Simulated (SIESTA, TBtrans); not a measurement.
# Green-function transport: 21 atomic layers of AlAs(001), As-terminated, between Pd(100) leads (relaxed at zero bias, lead layers held)

Aim: how much does the transmission of 21 atomic layers of AlAs(001), As-terminated, between Pd(100) leads (relaxed at zero bias, lead layers held) hang on the level of theory, and what does each level cost? The current runs along the third cell vector; the first and last atoms are layers of the leads.

Program: SIESTA 5.4.2 and TBtrans 5.4.2. Level of theory: PBE, numerical atomic orbitals (DZP), PseudoDojo norm-conserving files converted to PSML; other levels are named step by step, in the first sound run; inputs show where later runs differ. Results are calculated unless marked as measured.

In doubt: a PseudoDojo file used here is known to give poor structures and forces, which bears on pressures, cells, forces and phonons.

**1. The structure**

The cell holds 47 atoms: 26 Pd, 11 As and 10 Al. Its edges and angles: a = 3.940 Å, b = 3.940 Å, c = 56.576 Å, α = 90.0°, β = 90.0°, γ = 90.0°. Regions: left electrode layer, 8 atoms (8 Pd); scattering region, 31 atoms (10 Pd, 11 As and 10 Al); right electrode layer, 8 atoms (8 Pd). The structure's axis is c.

**2. Relaxing the channel**

The cell was put together by a script, and a conductance hangs on how the channel binds, so the channel relaxes first, in a cell of fixed length. The input lists the atoms that are held; the electrode layers are among them, since they must match the electrode run.

Contents of RELAX.fdf:

```
SystemLabel RELAX
NumberOfAtoms 47
NumberOfSpecies 3
%block ChemicalSpeciesLabel
  1 46 Pd
  2 33 As
  3 13 Al
%endblock ChemicalSpeciesLabel
LatticeConstant 1.0 Ang
%block LatticeVectors
  3.940000 0.000000 0.000000
  0.000000 3.940000 0.000000
  0.000000 0.000000 56.575738
%endblock LatticeVectors
AtomicCoordinatesFormat Ang
%block AtomicCoordinatesAndAtomicSpecies
  0.000000 0.000000 0.985000 1
  1.970000 1.970000 0.985000 1
  1.970000 0.000000 2.955000 1
  0.000000 1.970000 2.955000 1
  0.000000 0.000000 4.925000 1
  1.970000 1.970000 4.925000 1
  1.970000 0.000000 6.895000 1
  0.000000 1.970000 6.895000 1
  0.000000 0.000000 8.865000 1
  1.970000 1.970000 8.865000 1
  1.970000 0.000000 10.835000 1
  0.000000 1.970000 10.835000 1
  0.000000 0.000000 12.622372 2
  1.970000 0.000000 14.090422 3
  1.970000 1.970000 15.558472 2
  0.000000 1.970000 17.026521 3
  0.000000 0.000000 18.494571 2
  1.970000 0.000000 19.962621 3
  1.970000 1.970000 21.430670 2
  0.000000 1.970000 22.898720 3
  0.000000 0.000000 24.366770 2
  1.970000 0.000000 25.834819 3
  1.970000 1.970000 27.302869 2
  0.000000 1.970000 28.770919 3
  0.000000 0.000000 30.238968 2
  1.970000 0.000000 31.707018 3
  1.970000 1.970000 33.175068 2
  0.000000 1.970000 34.643118 3
  0.000000 0.000000 36.111167 2
  1.970000 0.000000 37.579217 3
  1.970000 1.970000 39.047267 2
  0.000000 1.970000 40.515316 3
  0.000000 0.000000 41.983366 2
  1.970000 0.000000 43.770738 1
  0.000000 1.970000 43.770738 1
  0.000000 0.000000 45.740738 1
  1.970000 1.970000 45.740738 1
  1.970000 0.000000 47.710738 1
  0.000000 1.970000 47.710738 1
  0.000000 0.000000 49.680738 1
  1.970000 1.970000 49.680738 1
  1.970000 0.000000 51.650738 1
  0.000000 1.970000 51.650738 1
  0.000000 0.000000 53.620738 1
  1.970000 1.970000 53.620738 1
  1.970000 0.000000 55.590738 1
  0.000000 1.970000 55.590738 1
%endblock AtomicCoordinatesAndAtomicSpecies
XC.Functional GGA
XC.Authors PBE
PAO.BasisSize DZP
PAO.EnergyShift 0.01 Ry
PAO.SplitNorm 0.15
Mesh.Cutoff 200 Ry
ElectronicTemperature 1200 K
Spin non-polarized
MaxSCFIterations 100
SCF.MustConverge false
SCF.DM.Tolerance 0.001
SCF.H.Tolerance 0.01 eV
SCF.Mixer.Method Pulay
SCF.Mixer.Weight 0.1
SCF.Mixer.History 8
WriteMullikenPop 1
%block kgrid.MonkhorstPack
  3 0 0 0.0
  0 3 0 0.0
  0 0 1 0.0
%endblock kgrid.MonkhorstPack
MD.TypeOfRun Broyden
MD.Steps 14
MD.MaxForceTol 0.1 eV/Ang
MD.MaxDispl 0.15 Ang
Geometry.Must.Converge false
WriteForces true
WriteMDXmol true
%block Geometry.Constraints
  atom [1 -- 8]
  atom [40 -- 47]
%endblock Geometry.Constraints
```

Run with:

```
$ OMP_NUM_THREADS=1 mpirun -n 4 siesta RELAX.fdf > relax.out
```

The program printed:

```text
[set-up: chosen lines alone; mixer, timer, moment and ruler lines and repeats of a warning are left out throughout]
                           *  WELCOME TO SIESTA  *
reinit: Reading from file RELAX.fdf
reinit: System Label: RELAX
Semicore shell(s) with  8 electrons included in the valence for Pd
Semicore shell(s) with 10 electrons included in the valence for As
%block PAO.Basis                 # Define Basis set
# WARNING: This information might be incomplete!
Pd                    5                    # Species label, number of l-shells
 n=4   0   1                         # n, l, Nzeta
   2.568
   1.000
 n=5   0   2                         # n, l, Nzeta
   7.504      5.540
   1.000      1.000
 n=4   1   1                         # n, l, Nzeta
   2.914
   1.000
 n=5   1   1                         # n, l, Nzeta
   7.504
   1.000
 n=4   2   2                         # n, l, Nzeta
   4.908      3.224
   1.000      1.000
As                    4                    # Species label, number of l-shells
 n=4   0   2                         # n, l, Nzeta
   4.878      3.442
   1.000      1.000
 n=4   1   2                         # n, l, Nzeta
   6.330      4.543
   1.000      1.000
 n=3   2   1                         # n, l, Nzeta
   2.547
   1.000
 n=4   2   1                         # n, l, Nzeta
   6.330
   1.000
Al                    2                    # Species label, number of l-shells
 n=3   0   2                         # n, l, Nzeta
   6.130      4.449
   1.000      1.000
 n=3   1   2 P   1                   # n, l, Nzeta, Polarization, NzetaPol
   7.969      5.883
   1.000      1.000
%endblock PAO.Basis
siesta: System type = bulk
initatomlists: Number of atoms, orbitals, and projectors:     47   822   846
redata: Spin configuration                          = none
redata: Mesh Cutoff                                 =   200.0000 Ry
redata: Max. number of SCF Iter                     =      100
Total number of electrons:   663.000000
siesta: k-grid: Number of k-points = 5
  [ 1 -- 8 ]
  [ 40 -- 47 ]
                        Begin Broyden opt. move =      0
Attempting to read DM from file... Failed...
InitMesh: MESH = 36 x 36 x 486 = 629856
InitMesh: Mesh cutoff (required, used) =   200.000   203.945 Ry
[...]
iscf     Eharris(eV)        E_KS(eV)     FreeEng(eV)     dDmax    Ef(eV) dHmax(eV)
   scf:    1  -127819.382926  -128110.487698  -128111.946666  1.331495 -4.756901 78.117104
   scf:    2   570847.236856   102260.918333   102259.049225  1.467387 -0.822481**********
   scf:    3  -131410.295128  -127652.645354  -127654.236492  1.475349 -4.544775107.219075
   scf:    4  -127093.004970  -127938.602841  -127940.052579  0.256240 -4.577435113.340497
   scf:    5  -128152.962829  -128187.878259  -128189.543221  0.213080 -4.769615 34.472162
   scf:    6  -128167.757041  -128190.856070  -128192.519016  0.025576 -4.771330 30.663919
   scf:    7  -128192.840390  -128196.272884  -128197.911514  0.038205 -4.792031 22.992685
   scf:    8  -128189.880015  -128193.649361  -128195.284917  0.026460 -4.814410 27.874396
   scf:    9  -128200.285429  -128199.102949  -128200.759378  0.038897 -4.845181 21.467259
   scf:   10  -128200.138268  -128200.975471  -128202.633429  0.016595 -4.835639 15.106308
   scf:   11  -128197.840122  -128200.825860  -128202.469977  0.090327 -4.920640 17.013544
   scf:   12  -128159.713308  -128190.514391  -128192.172709  0.058893 -4.901575 31.509340
[... 91 or more further cycles, with the geometry moves between them ...]
   scf:   13  -128205.279510  -128205.286065  -128206.900636  0.002822 -4.581649  0.233520
   scf:   14  -128205.286376  -128205.286414  -128206.901178  0.000251 -4.581473  0.089319
   scf:   15  -128205.286650  -128205.286619  -128206.901364  0.000194 -4.581821  0.054852
   scf:   16  -128205.285425  -128205.286288  -128206.901108  0.000376 -4.581484  0.144653
   scf:   17  -128205.285876  -128205.286617  -128206.901155  0.000481 -4.582198  0.097007
   scf:   18  -128205.286442  -128205.286647  -128206.901423  0.000209 -4.581783  0.037036
   scf:   19  -128205.286766  -128205.286719  -128206.901461  0.000227 -4.581962  0.012777
   scf:   20  -128205.286656  -128205.286690  -128206.901455  0.000029 -4.581992  0.027913
   scf:   21  -128205.286642  -128205.286667  -128206.901454  0.000031 -4.582030  0.024799
   scf:   22  -128205.286735  -128205.286704  -128206.901455  0.000033 -4.582064  0.026640
   scf:   23  -128205.286767  -128205.286737  -128206.901464  0.000091 -4.582450  0.010530
   scf:   24  -128205.286756  -128205.286747  -128206.901466  0.000022 -4.582538  0.002237
SCF Convergence by DM+H criterion
max |DM_out - DM_in|         :     0.0000215487
max |H_out - H_in|      (eV) :     0.0022368519
SCF cycle converged after 24 iterations
[...]
siesta: E_KS(eV) =          -128205.2867
[...]
Max    0.073403    constrained
[...]
outcoor: Relaxed atomic coordinates (Ang):
[...]
siesta: Final energy (eV):
siesta:  Band Struct. =  -20180.106720
siesta:       Kinetic =   55180.930964
siesta:       Hartree =  832277.193680
siesta:         Edftu =       0.000000
siesta:       Eso     =       0.000000
siesta:    Ext. field =       0.000000
siesta:         Exch. =  -21121.961493
siesta:         Corr. =   -1250.438798
siesta:     Bulk bias =       0.000000
siesta:   Exch.-corr. =  -22372.400291
siesta:  Ion-electron =-1722440.909533
siesta:       Ion-ion =  729149.898433
siesta:       Ekinion =       0.000000
siesta: D3 dispersion =       0.000000
siesta:         Total = -128205.286747
siesta:         Fermi =      -4.582538
[...]
WARNING: BASIS_ENTHALPY and BASIS_HARRIS_ENTHALPY files are deprecated. They will be removed in future releases.
[...]
Job completed
Job completed
```

Elapsed: 11 min, on 4 MPI ranks of Arm Neoverse V1, shared host; peak memory 1.3 GiB.

Relaxation path:

```
step  energy less that of the first step (eV)
   1                                   0.0000
   2                                  -0.1000
   3                                  -0.2570
```

The atoms that moved most (Å):

```
atom     dx     dy      dz  length
Pd12  0.000  0.000   0.108   0.108
Pd34  0.000  0.000  -0.108   0.108
As13  0.000  0.000  -0.097   0.097
As33  0.000  0.000   0.096   0.096
 Pd9  0.000  0.000   0.028   0.028
Pd36  0.000  0.000  -0.027   0.027
Pd38  0.000  0.000   0.011   0.011
Pd37  0.000  0.000   0.010   0.010
```

Numbers from this step:

```yaml
free_energy: -128206.9015 eV
fermi_energy: -4.583 eV
orbitals: 822
largest_force_component_on_a_free_atom: 0.07340 eV/Å
geometry_steps: 4
```

The path lists 3 of the run's 4 geometries; the energy of the last one is missing from the table. From the first geometry to the last the energy changes by -0.279 eV.

**3. The electrode**

This step: PBE, numerical atomic orbitals (DZP), PseudoDojo norm-conserving files converted to PSML; periodic bulk run (SIESTA 5.4.2).

System of this step: principal layer of the lead. The cell holds 8 atoms: 8 Pd. Its edges and angles: a = 3.940 Å, b = 3.940 Å, c = 7.880 Å, α = 90.0°, β = 90.0°, γ = 90.0°. The structure's axis is c.

The half-infinite leads enter through self-energies, which come from the Hamiltonian of one bulk principal layer. This run also gives the lead's Fermi level, to which the junction is matched.

Contents of ELEC.fdf:

```
SystemLabel ELEC
NumberOfAtoms 8
NumberOfSpecies 3
%block ChemicalSpeciesLabel
  1 46 Pd
  2 33 As
  3 13 Al
%endblock ChemicalSpeciesLabel
LatticeConstant 1.0 Ang
%block LatticeVectors
  3.940000 0.000000 0.000000
  0.000000 3.940000 0.000000
  0.000000 0.000000 7.880000
%endblock LatticeVectors
AtomicCoordinatesFormat Ang
%block AtomicCoordinatesAndAtomicSpecies
  0.000000 0.000000 0.985000 1
  1.970000 1.970000 0.985000 1
  1.970000 0.000000 2.955000 1
  0.000000 1.970000 2.955000 1
  0.000000 0.000000 4.925000 1
  1.970000 1.970000 4.925000 1
  1.970000 0.000000 6.895000 1
  0.000000 1.970000 6.895000 1
%endblock AtomicCoordinatesAndAtomicSpecies
XC.Functional GGA
XC.Authors PBE
PAO.BasisSize DZP
PAO.EnergyShift 0.01 Ry
PAO.SplitNorm 0.15
Mesh.Cutoff 300 Ry
ElectronicTemperature 300 K
Spin non-polarized
MaxSCFIterations 200
SCF.MustConverge true
SCF.DM.Tolerance 0.0001
SCF.H.Tolerance 0.001 eV
SCF.Mixer.Method Pulay
SCF.Mixer.Weight 0.05
SCF.Mixer.History 10
WriteMullikenPop 1
%block kgrid.MonkhorstPack
  6 0 0 0.0
  0 6 0 0.0
  0 0 12 0.0
%endblock kgrid.MonkhorstPack
Diag.ParallelOverK true
TS.HS.Save true
TS.DE.Save true
```

Run with:

```
$ OMP_NUM_THREADS=1 mpirun -n 4 siesta ELEC.fdf > periodic.lead.out
```

The program printed:

```text
[set-up: chosen lines alone; mixer, timer, moment and ruler lines and repeats of a warning are left out throughout]
                           *  WELCOME TO SIESTA  *
reinit: Reading from file ELEC.fdf
reinit: System Label: ELEC
Semicore shell(s) with  8 electrons included in the valence for Pd
Semicore shell(s) with 10 electrons included in the valence for As
%block PAO.Basis                 # Define Basis set
# WARNING: This information might be incomplete!
Pd                    5                    # Species label, number of l-shells
 n=4   0   1                         # n, l, Nzeta
   2.568
   1.000
 n=5   0   2                         # n, l, Nzeta
   7.504      5.540
   1.000      1.000
 n=4   1   1                         # n, l, Nzeta
   2.914
   1.000
 n=5   1   1                         # n, l, Nzeta
   7.504
   1.000
 n=4   2   2                         # n, l, Nzeta
   4.908      3.224
   1.000      1.000
As                    4                    # Species label, number of l-shells
 n=4   0   2                         # n, l, Nzeta
   4.878      3.442
   1.000      1.000
 n=4   1   2                         # n, l, Nzeta
   6.330      4.543
   1.000      1.000
 n=3   2   1                         # n, l, Nzeta
   2.547
   1.000
 n=4   2   1                         # n, l, Nzeta
   6.330
   1.000
Al                    2                    # Species label, number of l-shells
 n=3   0   2                         # n, l, Nzeta
   6.130      4.449
   1.000      1.000
 n=3   1   2 P   1                   # n, l, Nzeta, Polarization, NzetaPol
   7.969      5.883
   1.000      1.000
%endblock PAO.Basis
siesta: System type = bulk
initatomlists: Number of atoms, orbitals, and projectors:      8   152   144
redata: Spin configuration                          = none
redata: Mesh Cutoff                                 =   300.0000 Ry
redata: Max. number of SCF Iter                     =      200
Total number of electrons:   144.000000
siesta: k-grid: Number of k-points = 240
Attempting to read DM from file... Failed...
InitMesh: MESH = 48 x 48 x 90 = 207360
InitMesh: Mesh cutoff (required, used) =   300.000   360.524 Ry
[...]
iscf     Eharris(eV)        E_KS(eV)     FreeEng(eV)     dDmax    Ef(eV) dHmax(eV)
   scf:    1   -29449.900845   -29485.222995   -29485.285939  0.466732 -4.843075  2.672730
   scf:    2   -29485.963507   -29485.601126   -29485.664172  0.018987 -4.930844  2.334484
   scf:    3   -29487.251231   -29486.800600   -29486.865350  0.127716 -5.539849  0.021585
   scf:    4   -29486.800682   -29486.800643   -29486.865622  0.000883 -5.546172  0.015692
   scf:    5   -29486.800366   -29486.800557   -29486.866053  0.003224 -5.557837  0.002784
   scf:    6   -29486.800521   -29486.800540   -29486.866061  0.000505 -5.558334  0.000918
   scf:    7   -29486.800494   -29486.800517   -29486.866062  0.000290 -5.558858  0.000614
   scf:    8   -29486.800520   -29486.800519   -29486.866062  0.000010 -5.558875  0.000566
SCF Convergence by DM+H criterion
max |DM_out - DM_in|         :     0.0000098120
max |H_out - H_in|      (eV) :     0.0005663599
SCF cycle converged after 8 iterations
[...]
siesta: E_KS(eV) =           -29486.8005
[...]
Max    0.006388    constrained
[...]
siesta: Final energy (eV):
siesta:  Band Struct. =   -4726.728724
siesta:       Kinetic =    9874.351514
siesta:       Hartree =    5747.462813
siesta:         Edftu =       0.000000
siesta:       Eso     =       0.000000
siesta:    Ext. field =       0.000000
siesta:         Exch. =   -4340.815987
siesta:         Corr. =    -261.009015
siesta:     Bulk bias =       0.000000
siesta:   Exch.-corr. =   -4601.825001
siesta:  Ion-electron =  -22291.299444
siesta:       Ion-ion =  -18215.490399
siesta:       Ekinion =       0.000000
siesta: D3 dispersion =       0.000000
siesta:         Total =  -29486.800519
siesta:         Fermi =      -5.558875
[...]
WARNING: BASIS_ENTHALPY and BASIS_HARRIS_ENTHALPY files are deprecated. They will be removed in future releases.
[...]
Mulliken Atomic Populations:
Atom #   charge [q] valence [e]  Species
     1    -0.000000   18.000000  Pd
     2    -0.000000   18.000000  Pd
     3    -0.000000   18.000000  Pd
     4    -0.000000   18.000000  Pd
     5     0.000000   18.000000  Pd
     6     0.000000   18.000000  Pd
     7     0.000000   18.000000  Pd
     8     0.000000   18.000000  Pd
--------------------
 Total     0.000000
[...]
Job completed
Job completed
```

Wall time 20 s (4 MPI ranks); peak memory 0.88 GiB.

This step gave:

| Property | Result |
| --- | --- |
| free energy | -29486.8661 eV |
| Fermi energy | -5.559 eV |
| orbitals | 152 |
| largest coupling past the next principal layer | 0 eV |

SIESTA lists orbital radii in bohr. The longest on the lead's atoms, 7.50 bohr, is 3.97 Å, so two such orbitals overlap up to 7.94 Å; the nearest atoms of layers two apart are 10.05 Å apart. The projectors of the pseudopotentials let the Hamiltonian reach a little farther than the overlap.

The open system couples each principal layer to its neighbours alone. The stored Hamiltonian has no element past the next layer.

(Part 1 of 4 ends here.)

[Logs are printed without paths, hosts, clocks, repeated set-up lines and the standing remarks that a program may print on its own settings, such as how far it seeks lower states.]

[Hosts, paths, dates, database ids (printed as entryN), source tags and the programs' standing remarks are cut or masked in the printed files.]

[The hand estimate by Mott's formula is printed only where it lies within 25 % of the full integral.]
